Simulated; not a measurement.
# Static equation of state of random alloy of the zinc-blende GaAs-InAs line, x = 0.125 (64 atoms)

The cell holds 64 atoms: 28 Ga, 32 As and 4 In. Cell: a = 11.682 Å, b = 11.693 Å, c = 11.689 Å, α = 90.0°, β = 90.0°, γ = 89.9°. It derives from GaAs (zinc-blende GaAs-InAs) and InAs, repeated 2×2×2. The starting structure: Zinc-blende GaAs-InAs: 64 atoms, 4 of 32 Ga sites given to In at random, cell and internal coordinates interpolated linearly between the end members (Vegard's rule); not relaxed, displaced by a Gaussian of 0.02 Å. Lattice constants are starting values near those of PBE.

Calculated with an electronic-structure code: Kohn-Sham DFT, PBE, PAW (set soft_2), plane waves; cutoff 420 eV, Γ point, fermi-dirac smearing of 0.05 eV. Cell and atoms were relaxed first, to V0 = 24.950 Å³ an atom at a residual P0 = 0.005 GPa. The cell was then scaled evenly, and the atoms were relaxed at each volume.

| volume (Å³/atom) | pressure (GPa) |
| --- | --- |
| 22.455 | 6.144 |
| 23.453 | ? |
| 24.202 | 1.306 |
| 25.699 | -1.541 |
| 26.447 | -2.867 |

**Question.** Fit the third-order Birch–Murnaghan equation to the rows given and interpolate to the withheld row.

Worked fit:

Take the Eulerian strain f = ½[(V0/V)^(2/3) − 1] and the normalised pressure F = (P − P0) / [3f(1 + 2f)^(5/2)]. The third-order Birch–Murnaghan equation is then the line F = B0 + (3/2)B0(B′ − 4) f, so u = f and v = F.

```
      u = f  v = F (GPa)
  0.0363828      47.1846
  0.0102567      40.1681
-0.00975619      55.5057
 -0.0190505      55.3896
```

With n = 4: mean u = 0.00445822, mean v = 49.5620, Σ(u − ū)² = 0.0018075, Σ(u − ū)(v − v̄) = -0.35186. Slope b = -0.35186 / 0.0018075 = -194.66; intercept a = v̄ − b ū = 50.430.

So B0 = a = 50.4 GPa and B′ = 4 + 2b/(3a) = 1.43. At the withheld volume f = 0.02106, F = a + b f = 46.33 GPa, and P = P0 + 3f(1 + 2f)^(5/2) F.

Prediction at 23.453: 3.250 GPa. The run gave 2.798 GPa, so the fit is high by 0.45 GPa (16 % of the value).

The series isn't one smooth equation of state: even a line fitted to all rows, the withheld one included, misses F by up to 17.1 %. B0 and B′ are then only the numbers of this fit, not moduli of the material. Among the rows given, the largest miss of the fit is at 22.455, by 0.50 GPa (5.5 % of the range of the table).

Limits: Static cells at zero temperature; the cell shape is held. The program notes that the SCF threshold of these relaxations is loose for the stress. Only the Γ point is sampled, in a cell whose shortest periodic width is 12 Å, which is coarse for a cell with partly filled levels.

Wall times in the study that this comes from, which may hold more runs than are used here (PBE, InGa7As8, 64 atoms, k-mesh 1×1×1, cutoff 420 eV), all on 4 threads of Arm Neoverse V2, shared host:

| run | runs | wall time |
| --- | --- | --- |
| SCF and DOS | 1 | 36 s |
| relaxation of atoms | 5 | 45 to 82 s each |

[Logs are printed without paths, hosts, clocks, repeated set-up lines and the standing remarks that a program may print on its own settings, such as how far it seeks lower states.]

[Hosts, paths, dates, database ids (printed as entryN), source tags and the programs' standing remarks are cut or masked in the printed files.]
